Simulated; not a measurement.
Some values are withheld and marked by numbers in brackets.

```cif
data_tlcl
_symmetry_space_group_name_H-M 'P6_3/mmc'
_symmetry_Int_Tables_number 194
_cell_length_a 4.3475
_cell_length_b 4.3475
_cell_length_c 7.7245
_cell_angle_alpha 90.000
_cell_angle_beta 90.000
_cell_angle_gamma 120.000
_cell_volume 126.44
loop_
_atom_site_label
_atom_site_type_symbol
_atom_site_symmetry_multiplicity
_atom_site_Wyckoff_symbol
_atom_site_fract_x
_atom_site_fract_y
_atom_site_fract_z
_atom_site_occupancy
Tl1 Tl 2 a 0.00000 0.00000 0.00000 1
Cl1 Cl 2 c 0.33333 0.66667 0.25000 1
_calc_subject 'TlCl (model cell, started as NiAs type): phonons and vibrational spectra'
_calc_method 'DFT PBEsol, scalar-relativistic, plane waves, PAW; PAW set soft_1'
_calc_program 'unnamed code'
_calc_settings_of_one_run 'cutoff 420 eV, 9×9×6 k-mesh, 3×3×2 q-mesh, fixed occupations, PAW set soft 1'
_calc_cost '2 runs, 7.7 min in all on 4 threads of Intel Xeon Platinum 8488C (Sapphire Rapids), shared host (the runs of this entry)'
_calc_notes 'The structure was built from a prototype and need not be the compound’s stable phase. The program’s warnings: phonon interpolation lacks quadrupole term and vibrations at or below zero. The program warns that the interpolation holds no quadrupole term, so branches close to Γ can be off in this crystal. Spin-orbit coupling is left out, which can matter for the heavy elements here. The PAW files were made for PBE and serve the other functionals too. The starting cell was built on a prototype and not taken from a measurement, so the phase need not exist. These are harmonic frequencies at zero temperature: anharmonic shifts, linewidths and thermal expansion are left out.'
_calc_space_group_within_0p01_a 'P6_3/mmc'
_calc_volume_per_atom '31.6 Å³'
_calc_gap_on_the_k_mesh '1.78 eV'
_calc_highest_optical_mode_at_the_zone_centre_no_lo_to_term '[1]'
_calc_top_of_the_zone_centre_spectrum_with_the_field '166 cm⁻¹'
_calc_lowest_optical_zone_centre_mode '26.5 cm⁻¹'
_calc_mean_high_frequency_dielectric_constant '4.60'
_calc_mean_static_dielectric_constant '20.7'
_calc_largest_born_charge_third_of_the_trace '1.88 e'
_calc_lowest_mode_on_the_q_mesh_acoustic_modes_at_gamma_apart '11.8 cm⁻¹'
_calc_highest_frequency_on_the_path_or_at_a_solved_wavevector '166 cm⁻¹'
_calc_imaginary_modes_on_the_3x3x2_q_mesh 'none'
```

Fill in the bracketed values.

[1] highest optical mode at the zone centre (no LO-TO term) (TlCl (model cell, started as NiAs type)): 161 cm⁻¹. Without the field, the optical modes at Γ span 27 to 161 cm⁻¹.

[Logs are printed without paths, hosts, clocks, repeated set-up lines and the standing remarks that a program may print on its own settings, such as how far it seeks lower states.]

[Hosts, paths, dates, database ids (printed as entryN), source tags and the programs' standing remarks are cut or masked in the printed files.]
